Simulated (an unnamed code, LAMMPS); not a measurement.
# Amorphous 47In2O3-53ZnO (mol %) (65 atoms): from LDA to hybrid functionals, part 3 of 4

Aim: see how levels and forces of amorphous 47In2O3-53ZnO (mol %) (65 atoms) change from semilocal to hybrid functionals, and at what cost.

unnamed code; Kohn-Sham DFT, PBE, PAW (set soft_2), plane waves.

The cell: 18 In, 10 Zn and 37 O. The quench rate of 1000 K/ps is orders of magnitude faster than experiment. The starting topology of bonds comes from the classical model. Sampling is at Γ alone, for a cell whose shortest periodic width is 10 Å.

So far. Step 6 (Functional LDA): Forces differ from the reference by 118 meV/Å r.m.s., 39 % of their size; the pressure by -10 GPa and the gap by -0.037 eV. Step 7 (Functional PBE0): Forces differ from the reference by 114 meV/Å r.m.s., 38 % of their size; the pressure by -6.4 GPa and the gap by +2.1 eV. It took 3 min and 33 cycles; the reference's time can't be set against it, since the two runs asked for unlike analyses.

### Step 8. Functional PBEsol

PBEsol restores the gradient expansion of exchange for slowly varying densities and usually gives shorter bonds in solids than PBE.

This step: Kohn-Sham DFT, PBEsol, PAW (set soft_2), plane waves (unnamed code).

input.yaml

```yaml
crystal:
  lattice:
    - [9.56425, 0.0, 0.0]
    - [0.0, 9.56425, 0.0]
    - [0.0, 0.0, 9.56425]
  atoms:
    [... the 65 atom lines of step 3 ...]
kpoints:
  mp_grid: { grid: [1, 1, 1] }
hamiltonian:
  xc: pbesol
scf:
  occupations: { method: fermi_dirac, width: 0.025 }
output:
  forces: true
  stress: true
  populations: true
  dos:
    method: { smearing: { sigma: 0.08 } }
    de: 0.1
    projected: { site_lists: { In: [In], O: [O], Zn: [Zn] } }
  eigenvalues: true
```

Run with:

```sh
$ dft run input.yaml --threads 4 --pin off --max-ram 8192MiB --backend cpu --events-out ev --progress --plain --runs-dir out
```

Numbers of over 12 decimals in the logs are rounded to 6 here.

The program printed:

```text
[...]
Crystal: 65 atoms, lattice volume = 874.889 Å³
Basis set: ecut = 420 eV, 17071 PW (Γ), exchange–correlation on 128×128×128 points (8 copies of the dense FFT grid, shifted against one another)
Bands: 353, of which v1, the nominal top of the filled ones, is band 288 counted from 1 (287 counted from 0)
Symmetry: 1 space group operations
[...]
k-points: 1
[...]
SCF iter   1: F=—  HF=-153012.082203 eV  |F-HF|=—  |Δ(HF+E_count)|=         —  Δρ=2.88e-2  dr2=9.20e0  ethr=1.77e-3  ⟨swp⟩=6.0  Hψ=1492  notcnv=0  defer=10
[...]
SCF iter  14: F=—  HF=-153011.452152 eV  |F-HF|=—  |Δ(HF+E_count)|=   3.03e-7  Δρ=5.56e-6  dr2=3.12e-7  ethr=8.18e-10  ⟨swp⟩=2.0  Hψ=548  notcnv=0  defer=58
SCF iter  15: F=-153011.452152 eV  HF=-153011.452152 eV  |F-HF|=2.44e-8  |Δ(HF+E_count)|=   5.88e-8  Δρ=2.14e-6  dr2=6.22e-8  ethr=1.74e-11  ⟨swp⟩=11.0  Hψ=1714  notcnv=0
SCF 1 converged in 15 iterations: F = -153011.452152 eV  dr2 = 6.22e-8
[...]
SCF converged after 15 iterations
Free energy (F): -153011.452152 eV
[...]
Internal energy: -153011.427054 eV  (E = F + TS)
E sigma→0 (E₀):  -153011.439603 eV
Entropy (-TS):   -0.025098 eV (-0.386 meV/atom)
Fermi energy:    7.677926 eV
[...]
Σ components = -153011.452152   (vs F -153011.452152, Δ=0.00e0)
--- Forces (eV/Å), atoms counted from 1 ---
  atom   1  In     0.04052794    -0.15198854     0.00578785
  atom   2  In    -0.56892689    -0.03467317     0.72761273
  atom   3  In     0.54740828     0.29177456    -0.03855044
  atom   4  In    -0.33823805     0.07703853    -0.54438358
[...]
atom  65  O      0.40025371     0.44455669     0.02300851
  max |Σ_I F_I| component: 4.76e-5 eV/Å
--- Stress (GPa, compression-positive) ---
       -5.176038      -0.501876       0.165117
       -0.501876      -4.221889       0.775780
        0.165117       0.775780      -4.752426
  P = ⅓ Tr σ = -4.7168 GPa (-47.168 kbar)
--- Band table (eV) ---
[...]
--- Löwdin populations: 65 sites ---
  site symbol       q [e]
     0     In     11.9643
     1     In     11.9418
     2     In     11.9639
[...]
64      O      6.9068
  spilling = 0.005103 (of n_electrons = 576.000000)
```

Wall time 9.2 s (4 threads of Intel Xeon Platinum 8375C at 2.90GHz (Ice Lake), shared host); peak memory 1.4 GiB; 33 s of CPU time.

Forces differ from the reference by 59 meV/Å r.m.s., 20 % of their size; the pressure by -5.5 GPa and the gap by -0.025 eV.

### Step 9. Functional B3LYP

B3LYP mixes in a fifth of exact exchange at all ranges, with LYP correlation.

This step: Kohn-Sham DFT, B3LYP, PAW (set soft_2), plane waves (unnamed code).

Edit input.yaml of step 8 so:

```diff
@@ -10,3 +10,3 @@
 hamiltonian:
-  xc: pbesol
+  xc: b3lyp
 scf:
```

The program printed:

```text
[...]
Crystal: 65 atoms, lattice volume = 874.889 Å³
Basis set: ecut = 420 eV, 17071 PW (Γ), exchange–correlation on 128×128×128 points (8 copies of the dense FFT grid, shifted against one another)
Bands: 353, of which v1, the nominal top of the filled ones, is band 288 counted from 1 (287 counted from 0)
Symmetry: 1 space group operations
[...]
k-points: 1
[...]
SCF iter   1: F=—  HF=-155289.636115 eV  |F-HF|=—  |Δ(HF+E_count)|=         —  Δρ=1.62e-2  dr2=1.75e0  ethr=1.77e-3  ⟨swp⟩=20.0  Hψ=1839  notcnv=2
[...]
SCF iter  12: F=—  HF=-155289.251017 eV  |F-HF|=—  |Δ(HF+E_count)|=   1.63e-6  Δρ=2.58e-5  dr2=5.27e-6  ethr=1.54e-9  ⟨swp⟩=5.0  Hψ=710  notcnv=0
SCF iter  13: F=-155289.251016 eV  HF=-155289.251016 eV  |F-HF|=9.14e-8  |Δ(HF+E_count)|=   5.91e-7  Δρ=8.88e-6  dr2=3.16e-7  ethr=9.16e-10  ⟨swp⟩=3.0  Hψ=651  notcnv=0
SCF 1 stopped early in 13 iterations: F = -155289.251016 eV  dr2 = 3.16e-7
[...]
Frozen-core exchange: fock
SCF iter   1: F=—  HF=-155351.175964 eV  |F-HF|=—  |Δ(HF+E_count)|=         —  Δρ=1.31e-2  dr2=1.08e0  ethr=5.49e-10  ⟨swp⟩=20.0  Hψ=3126  notcnv=7
[...]
SCF iter   5: F=—  HF=-155351.100374 eV  |F-HF|=—  |Δ(HF+E_count)|=   6.27e-3  Δρ=3.30e-4  dr2=6.17e-4  ethr=5.49e-10  ⟨swp⟩=8.0  Hψ=1857  notcnv=0
SCF iter   6: F=-155351.100116 eV  HF=-155351.100175 eV  |F-HF|=5.93e-5  |Δ(HF+E_count)|=   1.99e-4  Δρ=8.61e-5  dr2=7.36e-5  ethr=5.49e-10  ⟨swp⟩=7.0  Hψ=1512  notcnv=0  defer=2
SCF 2 stopped early in 6 iterations: F = -155351.100116 eV  dr2 = 7.36e-5
[...]
hybrid outer 1: dexx = +3.180e-1 eV, tail = 4.64e-4 eV
Frozen-core exchange: fock
SCF iter   1: F=—  HF=-155351.093498 eV  |F-HF|=—  |Δ(HF+E_count)|=         —  Δρ=8.11e-5  dr2=4.40e-5  ethr=4.03e-7  ⟨swp⟩=14.0  Hψ=784  notcnv=0
[...]
SCF iter   5: F=—  HF=-155351.093506 eV  |F-HF|=—  |Δ(HF+E_count)|=   6.01e-8  Δρ=2.27e-6  dr2=2.80e-8  ethr=4.09e-11  ⟨swp⟩=6.0  Hψ=825  notcnv=0  defer=7
SCF iter   6: F=-155351.093506 eV  HF=-155351.093506 eV  |F-HF|=1.92e-9  |Δ(HF+E_count)|=   2.79e-9  Δρ=6.18e-7  dr2=2.60e-9  ethr=4.67e-12  ⟨swp⟩=7.0  Hψ=925  notcnv=0  defer=5
SCF 3 converged in 6 iterations: F = -155351.093506 eV  dr2 = 2.60e-9
[...]
Free energy (F): -155351.093506 eV
Frozen-core exchange: fock
[...]
Internal energy: -155351.093506 eV  (E = F + TS)
E sigma→0 (E₀):  -155351.093506 eV
Fermi energy:    7.734621 eV
[...]
Σ components = -155351.093506   (vs F -155351.093506, Δ=0.00e0)
--- Forces (eV/Å), atoms counted from 1 ---
  atom   1  In     0.07250006    -0.05764829     0.07249303
  atom   2  In    -0.75151151     0.07638891     0.87062454
  atom   3  In     0.65611581     0.55472101     0.14913278
  atom   4  In    -0.42509218    -0.02455375    -0.60254801
[...]
atom  65  O      0.32959966     0.43517280    -0.05110152
  max |Σ_I F_I| component: 2.76e-4 eV/Å
--- Stress (GPa, compression-positive) ---
       -1.457514      -0.548448       0.242755
       -0.548448      -0.680452       0.718691
        0.242755       0.718691      -0.900928
  P = ⅓ Tr σ = -1.0130 GPa (-10.130 kbar)
--- Band table (eV) ---
[...]
--- Löwdin populations: 65 sites ---
  site symbol       q [e]
     0     In     11.8273
     1     In     11.8054
     2     In     11.8326
[...]
64      O      6.9842
  spilling = 0.004885 (of n_electrons = 576.000000)
```

It took 2.4 min on 4 threads; peak memory 3 GiB.

Forces differ from the reference by 82 meV/Å r.m.s., 27 % of their size; the pressure by -1.8 GPa and the gap by +1.6 eV. It took 2.4 min and 25 cycles; the reference's time can't be set against it, since the two runs asked for unlike analyses.

### Step 10. Another setting: scf.algorithm = "density_mixing"

Changed here: scf.algorithm = "density_mixing".

This step: Kohn-Sham DFT, PBE, PAW (set soft_2), plane waves (unnamed code).

input.yaml, the sections that differ from step 9:

```yaml
hamiltonian:
  xc: pbe
scf:
  occupations: { method: fermi_dirac, width: 0.025 }
  algorithm: density_mixing
output:
  forces: true
  stress: true
  populations: true
  dos:
    method: { smearing: { sigma: 0.15 } }
    de: 0.1
    projected: { site_lists: { In: [In], O: [O], Zn: [Zn] } }
  eigenvalues: true
# crystal, kpoints: as in step 9
```

The program printed:

```text
[...]
Crystal: 65 atoms, lattice volume = 874.889 Å³
Basis set: ecut = 420 eV, 17071 PW (Γ), exchange–correlation on 128×128×128 points (8 copies of the dense FFT grid, shifted against one another)
Bands: 353, of which v1, the nominal top of the filled ones, is band 288 counted from 1 (287 counted from 0)
Symmetry: 1 space group operations
[...]
k-points: 1
[...]
SCF iter   1: F=—  HF=-154939.526195 eV  |F-HF|=—  |Δ(HF+E_count)|=         —  Δρ=3.84e-3  dr2=1.25e-1  ethr=1.77e-3  ⟨swp⟩=6.0  Hψ=1365  notcnv=0  defer=8
[...]
SCF iter  11: F=—  HF=-154939.523008 eV  |F-HF|=—  |Δ(HF+E_count)|=   8.47e-9  Δρ=3.18e-6  dr2=1.01e-7  ethr=1.74e-11  ⟨swp⟩=10.0  Hψ=1549  notcnv=0
SCF iter  12: F=-154939.523008 eV  HF=-154939.523008 eV  |F-HF|=2.99e-8  |Δ(HF+E_count)|=  5.82e-10  Δρ=1.92e-6  dr2=3.80e-8  ethr=1.74e-11  ⟨swp⟩=3.0  Hψ=806  notcnv=0
SCF 1 converged in 12 iterations: F = -154939.523008 eV  dr2 = 3.80e-8
[...]
SCF converged after 12 iterations
Free energy (F): -154939.523008 eV
[...]
Internal energy: -154939.506059 eV  (E = F + TS)
E sigma→0 (E₀):  -154939.514533 eV
Entropy (-TS):   -0.016949 eV (-0.261 meV/atom)
Fermi energy:    7.895318 eV
[...]
Σ components = -154939.523008   (vs F -154939.523008, Δ=0.00e0)
--- Forces (eV/Å), atoms counted from 1 ---
  atom   1  In    -0.01172757    -0.20662999     0.04976493
  atom   2  In    -0.67414574    -0.00002851     0.78301841
  atom   3  In     0.56837214     0.30606678    -0.05026062
  atom   4  In    -0.36604638     0.07308473    -0.53619533
[...]
atom  65  O      0.32881636     0.48549195     0.10946809
  max |Σ_I F_I| component: 3.12e-5 eV/Å
--- Stress (GPa, compression-positive) ---
        0.290055      -0.413386       0.244311
       -0.413386       1.341006       0.629033
        0.244311       0.629033       0.693916
  P = ⅓ Tr σ = 0.7750 GPa (7.750 kbar)
--- Band table (eV) ---
[...]
--- Löwdin populations: 65 sites ---
  site symbol       q [e]
     0     In     11.9294
     1     In     11.9066
     2     In     11.9294
[...]
64      O      6.9265
  spilling = 0.004919 (of n_electrons = 576.000000)
```

The job ended after 8.8 s (4 threads; peak memory 1.4 GiB).

Forces differ from the reference by 0.001 meV/Å r.m.s., 2.0e-4 % of their size. The change had no effect here: energy, forces and cycles are those of the reference.

### Step 11. Cost against change

Differences are against the plane-wave reference (Kohn-Sham DFT, PBE, PAW (set soft_2), plane waves), whose r.m.s. force component is 0.302 eV/Å. Energies are set beside the reference only for runs with its functional, potentials and electron count. Times are for 4 threads of Intel Xeon Platinum 8375C at 2.90GHz (Ice Lake), shared host. The reference's time includes grids, which some other runs skip.

```csv
run,"Δ force, r.m.s. (meV/Å)",share of r.m.s. force (%),Δ energy (meV/atom),Δ pressure (GPa),Δ gap (eV),cycles,time,host memory (GiB)
reference,-,-,-,-,-,12,13 s,1.4
functional HSE06,114,37.9,-,-6.22,1.32,25,2.7 min,3.0
functional r2SCAN (500 eV),70.0,23.2,-,-5.93,0.298,11,24 s,2.6
functional LDA,118,39.0,-,-10.2,-0.0367,16,9.4 s,1.3
functional PBE0,114,37.8,-,-6.38,2.05,33,3 min,3.0
functional PBEsol,58.9,19.5,-,-5.49,-0.0255,15,9.2 s,1.4
functional B3LYP,81.9,27.2,-,-1.79,1.64,25,2.4 min,3.0
scf.algorithm = "density_mixing",0.001,2.0e-4,0,0,0,12,8.8 s,1.4
```

### Step 12. The reference in detail

The comparisons rest on this run, so its electronic structure is set out here.

Neighbours are counted within 2.58 Å (O-In), 2.50 Å (O-Zn).

Length of the force by element and coordination:

```csv
element,coordination,atoms,mean length of the force (eV/Å),spread,least,most
In,all,18,0.519,0.239,0.0868,1.03
In,5,12,0.515,0.201,0.205,0.902
In,6,6,0.526,0.301,0.0868,1.03
O,all,37,0.482,0.192,0.195,0.823
O,3,9,0.406,0.232,0.210,0.791
O,4,25,0.49,0.166,0.195,0.823
O,5,3,0.640,0.151,0.429,0.772
Zn,all,10,0.397,0.184,0.132,0.659
Zn,4,5,0.475,0.189,0.132,0.659
Zn,5,4,0.358,0.131,0.181,0.55
Zn,6,1,0.161,0,0.161,0.161
```

Löwdin charges by element and coordination (they lack the spilled electrons, 0.044 e an atom on average):

```csv
element,coordination,atoms,mean charge (e),spread,least,most
In,all,18,1.09,0.0491,0.991,1.16
In,5,12,1.10,0.0404,1.04,1.16
In,6,6,1.07,0.0574,0.991,1.14
O,all,37,-0.853,0.0735,-1.03,-0.739
O,3,9,-0.809,0.0603,-0.882,-0.744
O,4,25,-0.861,0.0724,-1.03,-0.739
O,5,3,-0.921,0.0333,-0.952,-0.875
Zn,all,10,1.47,0.0149,1.45,1.50
Zn,4,5,1.47,0.0137,1.45,1.49
Zn,5,4,1.48,0.0142,1.46,1.50
Zn,6,1,1.49,0,1.49,1.49
```

States in the cell by windows of 1 eV, zero at the Fermi level; the larger projections on atomic orbitals stand beside the total:

```csv
from (eV),to (eV),total,O p,Zn d,In s,In d
-14,-13,82.6,1.6,0.0,0.1,80.1
-13,-12,90.9,1.4,0.1,0.2,85.3
-12,-11,6.5,0.1,0.0,0.0,5.3
-11,-7,0.0,0.0,0.0,0.0,0.0
-7,-6,16.2,6.6,6.0,2.5,0.2
-6,-5,72.5,16.7,49.1,3.3,0.4
-5,-4,56.1,17.5,30.7,2.9,0.4
-4,-3,37.6,23.9,5.9,1.1,0.4
-3,-2,43.7,35.1,2.8,0.4,0.6
-2,-1,57.7,50.7,2.8,0.2,0.8
-1,0,38.5,34.6,1.9,0.3,0.5
0,1,1.7,0.2,0.0,0.7,0.0
1,2,0.0,0.0,0.0,0.0,0.0
2,3,2.7,0.9,0.0,0.9,0.0
3,4,12.3,3.8,0.0,3.8,0.0
4,5,19.8,5.2,0.0,5.8,0.0
```

The curve was stored every 0.10 eV, coarse against its broadening of 0.08 eV, so these counts are rough.

Between -19 and -14 eV lie 74 more states.

The levels nearest the highest filled one (over half full), pooled over k-points and spins:

```csv
level less the highest filled one (eV),occupation
-0.381,2
-0.322,2
-0.252,2
-0.198,2
-0.0605,1.99
0,1.93
0.163,0.077
3.01,0
3.12,0
3.32,0
3.40,0
3.42,0
```

(Continued in part 4 of 4.)

[Logs are printed without paths, hosts, clocks, repeated set-up lines and the standing remarks that a program may print on its own settings, such as how far it seeks lower states.]

[Hosts, paths, dates, database ids (printed as entryN), source tags and the programs' standing remarks are cut or masked in the printed files.]
